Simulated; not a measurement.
## The 1T-SnS2 bilayer (AA) between two gates

How does the 1T-SnS2 bilayer (AA) take up charge from its gate?

Program: an electronic-structure code. Level of theory: plane-wave DFT, PBEsol-D3(BJ), built-in PAW. Results are calculated unless marked as measured.

## 1. The structure

The cell holds 6 atoms: 4 S and 2 Sn. Cell: a = 3.700 Å, b = 3.700 Å, c = 44.230 Å, α = 90.0°, β = 90.0°, γ = 120.0°. Regions: layer 1: 1T-SnS2, 3 atoms (2 S and 1 Sn); layer 2: 1T-SnS2, 3 atoms (2 S and 1 Sn). Vacuum lies along c.

## 2. Relaxation

The starting cell is a guess, so the in-plane lattice and the atoms are relaxed first, with the slab cut off from its images along the normal.

The input, input.yaml:

```yaml
crystal:
  lattice:
    - [3.7, 0.0, 0.0]
    - [-1.85, 3.204293994, 0.0]
    - [0.0, 0.0, 44.2303336865]
  atoms:
    - { symbol: S, position: [0.6666666667, 0.3333333333, 0.4250476637] }
    - { symbol: Sn, position: [0.0, 0.0, 0.4455671432] }
    - { symbol: S, position: [0.3333333333, 0.6666666667, 0.4660866225] }
    - { symbol: S, position: [0.6666666667, 0.3333333333, 0.5339133775] }
    - { symbol: Sn, position: [0.0, 0.0, 0.5544328568] }
    - { symbol: S, position: [0.3333333333, 0.6666666667, 0.5749523363] }
  periodic: [true, true, false]
kpoints:
  mp_grid: { grid: [12, 12, 1] }
hamiltonian:
  xc: pbesol
  dispersion: d3bj
scf:
  occupations: { method: fermi_dirac, width: 0.05 }
  convergence: { dr2_threshold: 1.0e-09 }
relax:
  f_tol: 0.004
  max_steps: 90
  cell: {}
output:
  write_potential: true
  write_density: true
  volumetric_format: npy
```

The run is started by

```sh
dft run input.yaml --threads 4 --pin off --max-ram 12288MiB --backend cpu --events-out ev --progress --plain --runs-dir out
```

Numbers of over 12 decimals in the logs are rounded to 6 here.

Output:

```text
Warning: relax.cell: scf.convergence.dr2_threshold = 1e-9 eV is looser than the 2.16944839217e-10 eV advised for a relaxation that steers and ends on the stress (1e-10 eV for each atom of the cell: 6, times the square of relax.cell.stress_2d_tol = 0.05 N/m over 16.6 Å (the atoms' height at the walk's start and 5 Å past either face), 3.007e-2 GPa, over a crystal's default 0.05). What an SCF threshold leaves in a stress goes as its square root, and in the free energy as the threshold itself, and one threshold admits the most on a small cell: [figures from the program's tests cut] Set scf.convergence.dr2_threshold to 2.16944839217e-10 eV or tighter. [rest of the remark cut]
Engine: dft, aarch64-unknown-linux-gnu
Pseudopotentials: kind: paw
Pseudopotential: S, paw, valence charge 6, recommended cutoff 420 eV (normal), S.paw
Pseudopotential: Sn, paw, valence charge 14, recommended cutoff 420 eV (normal), Sn.paw
Functional definition: PBEsol
  exchange = pbesol_x
  correlation = pbesol_c
Crystal: 6 atoms, lattice volume = 524.390 Å³
Basis set: ecut = 420 eV, 10287 PW (Γ), exchange–correlation on 50×50×600 points (8 copies of the dense FFT grid, shifted against one another)
Bands: 32, of which v1, the nominal top of the filled ones, is band 26 counted from 1 (25 counted from 0)
Symmetry: 12 space group operations
Space group: P-3m1 (ITA 164), of the structure as read, at distance tolerance 8.1e-5 Å
k-points: 19 of 144
Non-local potential: S, projectors of the file, l = 0: 2, l = 1: 2, l = 2: 2
Non-local potential: Sn, projectors of the file, l = 0: 2, l = 1: 2, l = 2: 2, l = 3: 2
PAW form: soft (Blöchl's): semilocal exchange-correlation on the pseudo side does not see the compensation charge
PAW frozen core: S, regenerated for the run's functional, and the local potential with it (the file was generated under x = pbe(κ = 0.804, μ = 0.219515), c = pbe(β = 0.066725))
PAW frozen core: Sn, regenerated for the run's functional, and the local potential with it (the file was generated under x = pbe(κ = 0.804, μ = 0.219515), c = pbe(β = 0.066725))
PAW one-centre angular grid: S, 110 points (default); XC on 64 Gauss nodes
PAW one-centre angular grid: Sn, 590 points (default); XC on 64 Gauss nodes
Initial density: superposition of atomic densities (neutral atoms: chi_scale 0, normalization atom), corrected by the library's trained network
Initial wavefunctions: pseudopotential atomic-orbital guess
Functional: x = pbesol(κ = 0.804, μ = 0.123457), c = pbesol(β = 0.046)
SCF iter   1: F=—  HF=-15436.660193 eV  |F-HF|=—  |Δ(HF+E_count)|=         —  Δρ=2.89e-3  dr2=6.78e-2  ethr=1.77e-3  ⟨swp⟩=22.0  Hψ=5974  notcnv=0
preconditioner: auto → Resta (q_TF=auto, 1.856 Å⁻¹)  ε∞=1.5  [insulator: Δε(μ)=1.186 eV  Ē_g=16.406 eV  σ=0.050 eV  W_gap=1.00  n_scr=26 (ndim 8)  ℏωp=11.7 eV  f_vac=0.762  D(μ)=0.00/eV (n_scr^D=0)  ε∞_Penn≈1.5  vacuum switching on, ρ_ref=2.0e-2 e/Å³]
SCF iter   2: F=—  HF=-15436.638145 eV  |F-HF|=—  |Δ(HF+E_count)|=   2.20e-2  Δρ=9.44e-4  dr2=6.61e-3  ethr=1.30e-4  ⟨swp⟩=4.2  Hψ=1570  notcnv=0  defer=28
SCF iter   3: F=—  HF=-15436.638907 eV  |F-HF|=—  |Δ(HF+E_count)|=   7.62e-4  Δρ=4.84e-4  dr2=5.43e-3  ethr=1.27e-5  ⟨swp⟩=3.5  Hψ=1548  notcnv=0  defer=27
SCF iter   4: F=—  HF=-15436.638397 eV  |F-HF|=—  |Δ(HF+E_count)|=   5.10e-4  Δρ=2.35e-4  dr2=4.16e-4  ethr=1.04e-5  ⟨swp⟩=2.6  Hψ=902  notcnv=0  defer=27
SCF iter   5: F=—  HF=-15436.638626 eV  |F-HF|=—  |Δ(HF+E_count)|=   2.29e-4  Δρ=8.60e-5  dr2=4.25e-5  ethr=7.99e-7  ⟨swp⟩=3.7  Hψ=1261  notcnv=0  defer=27
SCF iter   6: F=—  HF=-15436.638655 eV  |F-HF|=—  |Δ(HF+E_count)|=   2.81e-5  Δρ=2.59e-5  dr2=7.15e-6  ethr=8.17e-8  ⟨swp⟩=2.8  Hψ=1305  notcnv=0  defer=27
SCF iter   7: F=—  HF=-15436.638653 eV  |F-HF|=—  |Δ(HF+E_count)|=   2.02e-6  Δρ=8.81e-6  dr2=7.41e-7  ethr=1.38e-8  ⟨swp⟩=3.2  Hψ=1415  notcnv=0  defer=27
SCF iter   8: F=—  HF=-15436.638627 eV  |F-HF|=—  |Δ(HF+E_count)|=   2.61e-5  Δρ=1.84e-6  dr2=1.94e-8  ethr=1.42e-9  ⟨swp⟩=2.9  Hψ=1304  notcnv=0  defer=27
SCF iter   9: F=—  HF=-15436.638627 eV  |F-HF|=—  |Δ(HF+E_count)|=   2.06e-8  Δρ=4.49e-7  dr2=1.51e-9  ethr=3.73e-11  ⟨swp⟩=4.2  Hψ=1713  notcnv=0  defer=27
SCF iter  10: F=-15436.638627 eV  HF=-15436.638627 eV  |F-HF|=5.28e-11  |Δ(HF+E_count)|=   2.68e-9  Δρ=1.02e-7  dr2=9.82e-11  ethr=1.92e-12  ⟨swp⟩=12.7  Hψ=5171  notcnv=0
SCF 1 converged in 10 iterations: F = -15436.638627 eV  dr2 = 9.82e-11
  greatest PAW one-centre occupation: 0.995 electrons in one spin orbital (limit 2), on the Sn atom at site 4 (counted from 0), in its partial waves of l = 2
relax step   1: F+E_penalty+E_count = -15436.63862658 eV  Δ(F+E_penalty+E_count) = +0.000e0 eV  max|allowed force component| = 5.732e0 eV/Å  Δτ_max = 0.0000 Å  P = +45.338 N/m  Ω = 524.390 Å³  fix = [c, alpha, beta]  reactions: c +0.000 N/m  (10 SCF iters, accepted)
Crystal: 6 atoms, lattice volume = 542.149 Å³
Basis set: ecut = 420 eV, 10659 PW (Γ), exchange–correlation on 50×50×600 points (8 copies of the dense FFT grid, shifted against one another)
Initial density: handed on by an earlier stage of this run
Initial wavefunctions: those handed on with the density
iter 1 solved again at ethr=6.17e-4 eV; its pass at ethr=3.10e-3 eV (dr2=3.21e-1 eV) is discarded
SCF iter   1: F=—  HF=-15440.893001 eV  |F-HF|=—  |Δ(HF+E_count)|=         —  Δρ=6.20e-3  dr2=3.19e-1  ethr=6.17e-4  ⟨swp⟩=2.5  Hψ=5331  notcnv=0
preconditioner: auto → Resta (q_TF=auto, 1.846 Å⁻¹)  ε∞=1.5  [insulator: Δε(μ)=1.076 eV  Ē_g=15.888 eV  σ=0.050 eV  W_gap=1.00  n_scr=24 (ndim 8)  ℏωp=11.5 eV  f_vac=0.757  D(μ)=0.00/eV (n_scr^D=0)  ε∞_Penn≈1.5  vacuum switching on, ρ_ref=1.8e-2 e/Å³]
SCF iter   2: F=—  HF=-15440.808099 eV  |F-HF|=—  |Δ(HF+E_count)|=   8.49e-2  Δρ=2.64e-3  dr2=2.15e-2  ethr=6.14e-4  ⟨swp⟩=4.4  Hψ=1188  notcnv=0  defer=1
SCF iter   3: F=—  HF=-15440.806885 eV  |F-HF|=—  |Δ(HF+E_count)|=   1.21e-3  Δρ=1.36e-3  dr2=1.17e-2  ethr=4.13e-5  ⟨swp⟩=3.4  Hψ=1394  notcnv=0  defer=7
SCF iter   4: F=—  HF=-15440.806989 eV  |F-HF|=—  |Δ(HF+E_count)|=   1.04e-4  Δρ=7.46e-4  dr2=1.13e-2  ethr=2.25e-5  ⟨swp⟩=3.5  Hψ=1160  notcnv=0  defer=8
SCF iter   5: F=—  HF=-15440.805633 eV  |F-HF|=—  |Δ(HF+E_count)|=   1.36e-3  Δρ=3.12e-4  dr2=1.78e-3  ethr=2.18e-5  ⟨swp⟩=2.3  Hψ=740  notcnv=0  defer=8
SCF iter   6: F=—  HF=-15440.805354 eV  |F-HF|=—  |Δ(HF+E_count)|=   2.79e-4  Δρ=8.17e-5  dr2=1.35e-4  ethr=3.42e-6  ⟨swp⟩=2.9  Hψ=957  notcnv=0  defer=8
SCF iter   7: F=—  HF=-15440.805352 eV  |F-HF|=—  |Δ(HF+E_count)|=   2.34e-6  Δρ=2.48e-5  dr2=7.26e-6  ethr=2.60e-7  ⟨swp⟩=3.2  Hψ=1232  notcnv=0  defer=8
[...]
relax step   3: F+E_penalty+E_count = -15442.49110380 eV  Δ(F+E_penalty+E_count) = -1.686e0 eV  max|allowed force component| = 1.403e0 eV/Å  Δτ_max = 0.1944 Å  P = +2.441 N/m  Ω = 537.826 Å³  energy of the carried Pulay correction = -2.082e-3 eV  fix = [c, alpha, beta]  reactions: c +0.000 N/m  (9 SCF iters, accepted)
[... from here on, the SCF cycles and remarks between the steps are left out ...]
relax step   4: F+E_penalty+E_count = -15442.90002673 eV  Δ(F+E_penalty+E_count) = -4.089e-1 eV  max|allowed force component| = 1.727e-1 eV/Å  Δτ_max = 0.1944 Å  P = -0.770 N/m  Ω = 522.958 Å³  energy of the carried Pulay correction = +2.251e-4 eV  fix = [c, alpha, beta]  reactions: c -0.000 N/m  (10 SCF iters, accepted)
relax step   5: F+E_penalty+E_count = -15443.00775212 eV  Δ(F+E_penalty+E_count) = -1.077e-1 eV  max|allowed force component| = 1.627e-1 eV/Å  Δτ_max = 0.1951 Å  P = -1.677 N/m  Ω = 516.007 Å³  energy of the carried Pulay correction = +1.326e-3 eV  fix = [c, alpha, beta]  reactions: c -0.000 N/m  (10 SCF iters, accepted)
relax step   6: F+E_penalty+E_count = -15443.04445639 eV  Δ(F+E_penalty+E_count) = -3.670e-2 eV  max|allowed force component| = 1.134e-1 eV/Å  Δτ_max = 0.1433 Å  P = -0.618 N/m  Ω = 505.458 Å³  energy of the carried Pulay correction = +3.027e-3 eV  fix = [c, alpha, beta]  reactions: c -0.000 N/m  (11 SCF iters, accepted)
relax step   7: F+E_penalty+E_count = -15443.04774150 eV  Δ(F+E_penalty+E_count) = -3.285e-3 eV  max|allowed force component| = 5.351e-3 eV/Å  Δτ_max = 0.0353 Å  P = -0.041 N/m  Ω = 503.142 Å³  energy of the carried Pulay correction = +3.404e-3 eV  fix = [c, alpha, beta]  reactions: c -0.000 N/m  (9 SCF iters, accepted)
relax step   8: F+E_penalty+E_count = -15443.04777858 eV  Δ(F+E_penalty+E_count) = -3.708e-5 eV  max|allowed force component| = 5.848e-4 eV/Å  Δτ_max = 0.0016 Å  P = -0.002 N/m  Ω = 502.961 Å³  energy of the carried Pulay correction = +3.434e-3 eV  fix = [c, alpha, beta]  reactions: c -0.000 N/m  (6 SCF iters, accepted)
relax step   9: F+E_penalty+E_count = -15443.04633720 eV  Δ(F+E_penalty+E_count) = +1.441e-3 eV  max|allowed force component| = 5.803e-4 eV/Å  Δτ_max = 0.0000 Å  P = -0.070 N/m  Ω = 502.961 Å³  fix = [c, alpha, beta]  reactions: c -0.000 N/m  stress off target by 7.02e-2 N/m on what of the cell is left free  SCF on the basis re-selected at this cell (its energy is not comparable with the rows above)  (6 SCF iters)
relax step  10: F+E_penalty+E_count = -15443.04638488 eV  Δ(F+E_penalty+E_count) = -4.769e-5 eV  max|allowed force component| = 1.116e-3 eV/Å  Δτ_max = 0.0022 Å  P = -0.009 N/m  Ω = 502.583 Å³  energy of the carried Pulay correction = +2.868e-5 eV  fix = [c, alpha, beta]  reactions: c -0.000 N/m  (6 SCF iters, accepted)
iter 1 solved again at ethr=3.46e-7 eV; its pass at ethr=3.10e-3 eV (dr2=1.80e-4 eV) is discarded
SCF iter   1: F=—  HF=-15443.046266 eV  |F-HF|=—  |Δ(HF+E_count)|=         —  Δρ=1.15e-6  dr2=3.73e-9  ethr=3.46e-7  ⟨swp⟩=5.2  Hψ=7570  notcnv=0
eigensolver tolerance schedule: the retry pair's looser diagonalisation over-reported the residual by 48322.79 of it (diagonalisation noise at an unbounded share of the residual, at the tolerance the schedule requests for it); recorded, not acted on — ethr = c·dr2/N_el stays at c = 1.0e-1
SCF iter   2: F=—  HF=-15443.046355 eV  |F-HF|=—  |Δ(HF+E_count)|=   8.81e-5  Δρ=6.86e-7  dr2=1.65e-9  ethr=7.17e-12  ⟨swp⟩=6.8  Hψ=2878  notcnv=0
SCF iter   3: F=-15443.046355 eV  HF=-15443.046355 eV  |F-HF|=1.56e-10  |Δ(HF+E_count)|=  3.22e-10  Δρ=4.27e-7  dr2=5.04e-10  ethr=1.92e-12  ⟨swp⟩=18.6  Hψ=5583  notcnv=0
SCF 11 converged in 3 iterations: F = -15443.046355 eV  dr2 = 5.04e-10
relax step  11: F+E_penalty+E_count = -15443.04635451 eV  Δ(F+E_penalty+E_count) = +3.037e-5 eV  max|allowed force component| = 1.100e-3 eV/Å  Δτ_max = 0.0000 Å  P = -0.008 N/m  Ω = 502.583 Å³  fix = [c, alpha, beta]  reactions: c -0.000 N/m  stress off target by 8.39e-3 N/m on what of the cell is left free  SCF on the basis re-selected at this cell (its energy is not comparable with the rows above)  (3 SCF iters)
basis re-selected at this cell: Δ(F+E_penalty+E_count) = +3.037e-5 eV, ΔP = +0.000 N/m vs the last step (what re-selecting the basis moved, of the pressure what is left beyond the Pulay correction that the steps carried, after the strain that the cell walked since its last selection, with what the two solves' SCF thresholds leave and, on support functions, any second-order correction that the steps lacked; it is no m [...]
WARN: The output density's exchange-correlation potential varies sharply where the density is thin. Do not read a vacuum level from v_tot or v_xc, or from such a field of the output density. On a cell that repeats whose density bears no net charge and no dipole along the vacuum's axis use v_es (v_loc + v_h of the components); under efield.dipole_correction with no amplitude use v_es + v_field, which holds any externa [...]
SCF converged after 3 iterations
Free energy (F): -15443.046355 eV
Harris-Foulkes:  -15443.046355 eV  (|F-HF|=1.56e-10)
Internal energy: -15443.046354 eV  (E = F + TS)
E sigma→0 (E₀):  -15443.046354 eV
Entropy (-TS):   -0.000000 eV (-0.000 meV/atom)
Fermi energy:    -5.867711 eV
--- Per-component energies (eV) ---
  E_band       = -919.226609
  E_kinetic    = 802.938083
  E_local      = -166228.821094  (includes V_loc(G=0)·N_el)
  E_nonlocal   = 58.436282
  E_hartree    = 82868.265953
  E_xc         = -1139.585125
  E_vxc        = -539.887942  (∫ρ·V_xc dr)
  E_paw        = -10479.240357  (= ΣΔE_a)
  E_vpaw       = -748.422063  (= ΣTr[D̂ρ^β])
  E_aug_tail   = 0.000005  (compensation charges beyond the density's cutoff)
  E_ewald      = 78675.588970
  E_disp       = -1.446549  (pairwise vdW)
  E_core_change = 0.817477  (= ΣΔE_core)
  E_smearing   = -0.000000  (= −TS)
  E_closure    = -0.000000  (closes the sum)
  Σ components = -15443.046355   (vs F -15443.046355, Δ=0.00e0)
--- Forces (eV/Å), atoms counted from 1 ---
  atom   1  S      0.00000000    -0.00000000     0.00109995
  atom   2  Sn    -0.00000000     0.00000000     0.00005165
  atom   3  S     -0.00000000     0.00000000    -0.00049984
  atom   4  S      0.00000000    -0.00000000     0.00049984
  atom   5  Sn     0.00000000    -0.00000000    -0.00005165
  atom   6  S     -0.00000000     0.00000000    -0.00109995
  max |Σ_I F_I| component: 1.85e-17 eV/Å
--- 2D stress c σ (N/m, compression-positive) ---
       -0.008394      -0.000000      -0.000000
       -0.000000      -0.008394      -0.000000
       -0.000000      -0.000000      -0.000000
  P = ½ c Tr σ = -0.0084 N/m
--- Band table (eV; the first three rows and the last of 19) ---
  k-point 0: bands = [... 22 lower, -6.8819, -6.8819, -6.7643, -6.7643, -4.3950, -3.6233, -2.9757, -2.9133, ... 2 higher]
  k-point 1: bands = [... 22 lower, -7.1041, -6.8444, -6.8298, -6.6892, -3.9930, -3.5521, -2.5682, -2.4830, ... 2 higher]
  k-point 2: bands = [... 22 lower, -7.7231, -6.8484, -6.7876, -6.6533, -3.8440, -3.5392, -2.1135, -1.8501, ... 2 higher]
  k-point 18: bands = [... 22 lower, -7.8952, -7.8952, -7.0757, -7.0757, -4.4916, -3.6891, -1.0642, -1.0642, ... 2 higher]
  the weakly bound empty levels are not read free of the cell's end (no_gap_told)
--- Relaxed structure (9 steps of the walk, 9 accepted, 2 SCFs on fresh bases) ---
  F+E_penalty+E_count = -15443.04635451 eV   max|allowed force component| = 1.100e-3 eV/Å   (the final SCF, on the basis selected at the relaxed cell)
  cell:  # Å, volume = 502.5825 Å³
    - [3.622249, 0.0, 0]
    - [-1.811124, 3.136959, 0]
    - [0, 0, 44.2303336865]
  atoms:
    - { symbol: S, position: [0.666667, 0.333333, 0.403506] }
    - { symbol: Sn, position: [-7.64118827376554e-18, 0, 0.436931] }
    - { symbol: S, position: [0.333333, 0.666667, 0.470334] }
    - { symbol: S, position: [0.666667, 0.333333, 0.529666] }
    - { symbol: Sn, position: [7.641188273765492e-18, 0, 0.563069] }
    - { symbol: S, position: [0.333333, 0.666667, 0.596494] }
```

Elapsed: 80 s, on 4 threads of Arm Neoverse V1, shared host; peak memory 1 GiB; 5.2 min of CPU time.

Step by step:

```tsv
step	energy less that of the first step (eV)	largest force component (eV/Å)	volume (Å³)
1	0.0000	5.7318	524.39
2	-4.1667	3.1758	542.15
3	-5.8525	1.4026	537.83
4	-6.2614	0.1727	522.96
5	-6.3691	0.1627	516.01
6	-6.4058	0.1134	505.46
7	-6.4091	0.0054	503.14
8	-6.4092	0.0006	502.96
9*	-6.4077	0.0006	502.96
10	-6.4078	0.0011	502.58
11*	-6.4077	0.0011	502.58
```

Relaxation steps marked * repeat the geometry before them on a plane-wave basis chosen anew for their cell, so energy and pressure can jump there.

Forces are held to the 12 operations that the run works with; a distortion that breaks them can't arise in this run.

```tsv
cell as run	before	after	change
a (Å)	3.700	3.622	-2.1 %
b (Å)	3.700	3.622	-2.1 %
```

The atoms that moved most (Å, along periodic axes as changes of fractional coordinates times the final cell, across vacuum about the mean position):

```tsv
atom	dx	dy	dz	length
S6	0.000	0.000	0.953	0.953
S1	0.000	0.000	-0.953	0.953
Sn2	0.000	0.000	-0.382	0.382
Sn5	0.000	0.000	0.382	0.382
S4	0.000	0.000	-0.188	0.188
S3	0.000	0.000	0.188	0.188
```

The relaxed structure:

```xyz
6
Lattice="3.6222 0.0000 0.0000 -1.8111 3.1370 0.0000 0.0000 0.0000 44.2303" Properties=species:S:1:pos:R:3
S     1.8111    1.0457   17.8472
Sn    0.0000    0.0000   19.3256
S     0.0000    2.0913   20.8030
S     1.8111    1.0457   23.4273
Sn    0.0000    0.0000   24.9047
S     0.0000    2.0913   26.3831
```

The lattice constant a goes from 3.700 to 3.622 Å.

(Part 1 of 4 ends here.)

[Logs are printed without paths, hosts, clocks, repeated set-up lines and the standing remarks that a program may print on its own settings, such as how far it seeks lower states.]

[Hosts, paths, dates, database ids (printed as entryN), source tags and the programs' standing remarks are cut or masked in the printed files.]

[Maps of the electrostatic potential energy from the program leave out the sawtooth potential of an applied field or a dipole correction, so their vacuum need not be flat; planar profiles and work functions include it.]
